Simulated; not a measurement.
# Cl on Ni(111): change of the work function

Wanted: Δφ(θ) for Cl/Ni(111), starting from the fcc site.

Program: an electronic-structure code. Level of theory: plane-wave DFT, PBE, built-in PAW. Results are calculated unless marked as measured.

Report form: the programs' logs are mostly left out.

## (1) Starting point

The cell holds 4 atoms: 4 Ni. Its edges and angles: a = 2.489 Å, b = 2.489 Å, c = 24.097 Å, α = 90.0°, β = 90.0°, γ = 60.0°. Vacuum lies along c.

## (2) The clean slab

The bare slab comes first, as the zero from which every change is counted. The two lowest layers are held at bulk places and the upper ones relax. The dipole correction removes the false field that a one-sided slab makes across the periodic vacuum, so each face gets a flat vacuum level of its own.

input.yaml reads:

```yaml
crystal:
  lattice:
    - [2.4890158698, 0.0, 0.0]
    - [1.2445079349, 2.1555509736, 0.0]
    - [0.0, 0.0, 24.0968188426]
  atoms:
    - { symbol: Ni, position: [0.0, 0.0, 0.3734932839], spin: 0.7 }
    - { symbol: Ni, position: [0.3333333333, 0.3333333333, 0.4578310946], spin: 0.7 }
    - { symbol: Ni, position: [0.6666666667, 0.6666666667, 0.5421689054], spin: 0.7 }
    - { symbol: Ni, position: [0.0, 0.0, 0.6265067161], spin: 0.7 }
magnetization:
  spin_polarized: true
kpoints:
  mp_grid: { grid: [12, 12, 1] }
hamiltonian:
  xc: pbe
scf:
  occupations: { method: fermi_dirac, width: 0.1 }
  convergence: { dr2_threshold: 1.0e-08 }
efield:
  axis: 3
  dipole_correction: true
  ramp_position: 0.97
  ramp_width: 0.06
relax:
  f_tol: 0.02
  max_steps: 60
  constraints: [{ sites: [0, 1] }]
output:
  write_potential: true
  write_density: true
  volumetric_format: npy
```

Command:

```
dft run input.yaml --threads 4 --pin off --max-ram 16384MiB --backend cpu --events-out ev --progress --plain --runs-dir out
```

Elapsed: 27 s, on 4 threads of Arm Neoverse V1, shared host; peak memory 0.53 GiB; 1.7 min of CPU time.

Relaxation path:

```
step  energy less that of the first step (eV)  largest force component (eV/Å)
   1                                   0.0000                          0.1468
   2                                  -0.0014                          0.0868
   3                                  -0.0021                          0.0025
```

The run keeps the 6 symmetry operations that it works with, so distortions that break them were not tested.

The atoms that moved most (Å):

```
atom     dx     dy      dz  length
 Ni4  0.000  0.000  -0.034   0.034
 Ni3  0.000  0.000  -0.007   0.007
```

Final coordinates:

```xyz
4
Lattice="2.4890 0.0000 0.0000 1.2445 2.1556 0.0000 0.0000 0.0000 24.0968" Properties=species:S:1:pos:R:3
Ni    0.0000    0.0000    9.0000
Ni    1.2445    0.7185   11.0323
Ni    2.4890    1.4370   13.0578
Ni    0.0000    0.0000   15.0630
```

This step gave:

```
energy at zero smearing   : -23357.5774 eV
total moment              : 2.660 μB
site moments              : 0.6971, 0.7155, 0.7170, 0.7006 μB
work function, upper face : 5.072 eV
dipole along the normal   : 3.00e-4 e·Å
```

Running mean over 2.032 Å of the planar mean; the ramp of the sawtooth is left out. Electron's electrostatic potential energy less the Fermi level against z:

z (Å), electron's electrostatic potential energy less the Fermi level (eV) and a bar from the least value:
```
      3.0        5.1 ##############################
      3.5        5.1 ##############################
      4.0        5.1 ##############################
      4.5        5.1 ##############################
      5.0        5.1 ##############################
      5.5        5.1 ##############################
      6.0        5.0 ##############################
      6.5        4.9 ##############################
      7.0        4.4 #############################
      7.5        2.2 #########################
      8.0       -3.2 ##############
      8.5       -8.4 ####
      9.0      -10.0 #
      9.5      -10.3 #
     10.0      -10.3 #
     10.5      -10.4 #
     11.0      -10.4 
     11.5      -10.4 
     12.0      -10.5 
     12.5      -10.5 
     13.0      -10.4 
     13.5      -10.5 
     14.0      -10.6 
     14.5      -10.5 
     15.0      -10.2 #
     15.5       -8.8 ####
     16.0       -4.0 #############
     16.5        1.7 ########################
     17.0        4.3 ############################
     17.5        4.9 ##############################
     18.0        5.0 ##############################
     18.5        5.1 ##############################
     19.0        5.1 ##############################
     19.5        5.1 ##############################
     20.0        5.1 ##############################
     20.5        5.1 ##############################
     21.0        5.1 ##############################
```

Site moment by atom:

```
atom  site moment (μB)
 Ni1             0.697
 Ni2             0.716
 Ni3             0.717
 Ni4             0.701
```

The relaxation took 3 steps and lowered the energy by 0.0021 eV; the largest force on the free atoms ends at 0.0025 eV/Å.

The work function of the upper face is 5.07 eV.

## (3) Adsorbate added, k-mesh 4×4×1, coverage 0.111 ML

System of this step: Cl/Ni(111). The cell holds 37 atoms: 36 Ni and 1 Cl. Its edges and angles: a = 7.467 Å, b = 7.467 Å, c = 25.894 Å, α = 90.0°, β = 90.0°, γ = 60.0°. Vacuum lies along c.

The clean slab as it ended is repeated in the plane and the adsorbate is set on one face; the cell's size fixes the coverage, and the k-mesh shrinks with it to keep the sampling density about even. Adsorbate and upper layers relax, since the dipole depends on the height.

input.yaml reads:

```yaml
crystal:
  lattice:
    - [7.4670476093, 0.0, 0.0]
    - [3.7335238046, 6.4666529209, 0.0]
    - [0.0, 0.0, 25.8942461607]
  atoms:
    - { symbol: Ni, position: [0.0, 0.0, 0.3475675617], spin: 0.7 }
    - { symbol: Ni, position: [0.1111111111, 0.1111111111, 0.4260511342], spin: 0.72 }
    - { symbol: Ni, position: [0.2222222222, 0.2222222222, 0.5042736981], spin: 0.72 }
    - { symbol: Ni, position: [0.0, 0.0, 0.5817109384], spin: 0.7 }
    - { symbol: Ni, position: [0.0, 0.3333333333, 0.3475675617], spin: 0.7 }
    - { symbol: Ni, position: [0.1111111111, 0.4444444444, 0.4260511342], spin: 0.72 }
    - { symbol: Ni, position: [0.2222222222, 0.5555555556, 0.5042736981], spin: 0.72 }
    - { symbol: Ni, position: [0.0, 0.3333333333, 0.5817109384], spin: 0.7 }
[... 25 atom lines left out ...]
    - { symbol: Ni, position: [0.7777777778, 0.7777777778, 0.4260511342], spin: 0.72 }
    - { symbol: Ni, position: [0.8888888889, 0.8888888889, 0.5042736981], spin: 0.72 }
    - { symbol: Ni, position: [0.6666666667, 0.6666666667, 0.5817109384], spin: 0.7 }
    - { symbol: Cl, position: [0.1111111111, 0.1111111111, 0.6524324383] }
magnetization:
  spin_polarized: true
kpoints:
  mp_grid: { grid: [4, 4, 1] }
hamiltonian:
  xc: pbe
scf:
  occupations: { method: fermi_dirac, width: 0.1 }
  convergence: { dr2_threshold: 1.0e-08 }
efield:
  axis: 3
  dipole_correction: true
  ramp_position: 0.97
  ramp_width: 0.06
relax:
  f_tol: 0.02
  max_steps: 60
  constraints:
    - { sites: [0, 1, 4, 5, 8, 9, 12, 13, 16, 17, 20, 21, 24, 25, 28, 29, 32, 33] }
output:
  write_potential: true
  write_density: true
  volumetric_format: npy
```

Wall time 21 min (4 threads); peak memory 9.9 GiB; 80 min of CPU time.

Step by step:

```
step  energy less that of the first step (eV)  largest force component (eV/Å)
   1                                   0.0000                          0.4378
   2                                  -0.0399                          0.2879
   3                                  -0.0808                          0.0525
   4                                  -0.0812                          0.0031
```

The run keeps the 6 symmetry operations that it works with, so distortions that break them were not tested.

The atoms that moved most (Å):

```
atom      dx      dy      dz  length
 Ni4  -0.040  -0.023   0.052   0.070
Ni16   0.040  -0.023   0.052   0.070
 Ni8   0.000   0.046   0.052   0.070
Cl37   0.000   0.000  -0.040   0.040
Ni24   0.000  -0.027  -0.024   0.036
Ni32  -0.023   0.013  -0.024   0.036
Ni20   0.023   0.013  -0.024   0.036
Ni35   0.013   0.008   0.014   0.021
```

Final coordinates:

```
Ni Cl
1.0
     7.46705    0.00000    0.00000
     3.73352    6.46665    0.00000
     0.00000    0.00000   25.89425
Ni Cl
36 1
Direct
  0.00000 0.00000 0.34757
  0.11111 0.11111 0.42605
  0.22170 0.22170 0.50437
  0.99644 0.99644 0.58373
  0.00000 0.33333 0.34757
  0.11111 0.44444 0.42605
  0.22176 0.55578 0.50380
  0.99644 0.34044 0.58373
  0.00000 0.66667 0.34757
  0.11111 0.77778 0.42605
  0.22170 0.88993 0.50437
  0.99971 0.66681 0.58121
  0.33333 0.00000 0.34757
  0.44444 0.11111 0.42605
  0.55578 0.22176 0.50380
  0.34044 0.99644 0.58373
  0.33333 0.33333 0.34757
  0.44444 0.44444 0.42605
  0.55578 0.55578 0.50380
  0.33539 0.33539 0.58080
  0.33333 0.66667 0.34757
  0.44444 0.77778 0.42605
  0.55322 0.89006 0.50482
  0.33539 0.66254 0.58080
  0.66667 0.00000 0.34757
  0.77778 0.11111 0.42605
  0.88993 0.22170 0.50437
  0.66681 0.99971 0.58121
  0.66667 0.33333 0.34757
  0.77778 0.44444 0.42605
  0.89006 0.55322 0.50482
  0.66254 0.33539 0.58080
  0.66667 0.66667 0.34757
  0.77778 0.77778 0.42605
  0.89006 0.89006 0.50482
  0.66681 0.66681 0.58121
  0.11111 0.11111 0.65089
```

This step gave:

| Item | Value |
| --- | --- |
| energy at zero smearing | -211299.6909 eV |
| total moment | 23.97 μB |
| work function, upper face | 5.003 eV |
| work function, lower face | 5.081 eV |
| dipole along the normal | 0.02062 e·Å |
| step between the vacuum levels | -0.07732 eV |

Running mean over 2.032 Å of the planar mean; the ramp of the sawtooth is left out. Table of electron's electrostatic potential energy less the Fermi level by z:

```
z (Å)  electron's electrostatic potential energy less the Fermi level (eV)
  3.5                                                                 5.08
  4.0                                                                 5.08
  4.5                                                                 5.08
  5.0                                                                 5.08
  5.5                                                                 5.07
  6.0                                                                 5.03
  6.5                                                                 4.89
  7.0                                                                 4.39
  7.5                                                                 2.26
  8.0                                                                -3.18
  8.5                                                                -8.39
  9.0                                                                -10.0
  9.5                                                                -10.3
 10.0                                                                -10.3
 10.5                                                                -10.3
 11.0                                                                -10.4
 11.5                                                                -10.4
 12.0                                                                -10.5
 12.5                                                                -10.4
 13.0                                                                -10.4
 13.5                                                                -10.5
 14.0                                                                -10.6
 14.5                                                                -10.5
 15.0                                                                -10.3
 15.5                                                                -9.23
 16.0                                                                -5.04
 16.5                                                                0.236
 17.0                                                                 2.77
 17.5                                                                 3.62
 18.0                                                                 4.34
 18.5                                                                 4.83
 19.0                                                                 4.97
 19.5                                                                 5.00
 20.0                                                                 5.00
 20.5                                                                 5.00
 21.0                                                                 5.00
 21.5                                                                 5.00
 22.0                                                                 5.00
 22.5                                                                 5.00
```

Site moment by element, in μB:

```
element  atoms   mean  spread (r.m.s.)  least  largest
     Ni     36  0.706            0.026  0.637    0.742
     Cl      1  0.057            0.000  0.057    0.057
```

The atoms farthest from the mean of their element:

```
atom          x, y, z (Å)  site moment (μB)
 Ni4  -0.04, -0.02, 15.12             0.637
Ni16   2.53, -0.02, 15.12             0.637
 Ni8    1.24, 2.20, 15.12             0.637
Ni34    8.71, 5.03, 11.03             0.665
Ni36    7.47, 4.31, 15.05             0.742
Ni28    4.98, 0.00, 15.05             0.742
Ni12    2.49, 4.31, 15.05             0.742
Ni27    7.47, 1.43, 13.06             0.726
```

The relaxation took 4 steps and lowered the energy by 0.081 eV; the largest force on the free atoms ends at 0.0031 eV/Å.

The covered face has 5.00 eV, -0.07 eV against the clean one; the bare back face has moved by -0.00 eV, a measure of how thin the slab is.

(Part 1 of 3 ends here.)

[Logs are printed without paths, hosts, clocks, repeated set-up lines and the standing remarks that a program may print on its own settings, such as how far it seeks lower states.]

[Hosts, paths, dates, database ids (printed as entryN), source tags and the programs' standing remarks are cut or masked in the printed files.]

[Maps of the electrostatic potential energy from the program leave out the sawtooth potential of an applied field or a dipole correction, so their vacuum need not be flat; planar profiles and work functions include it.]
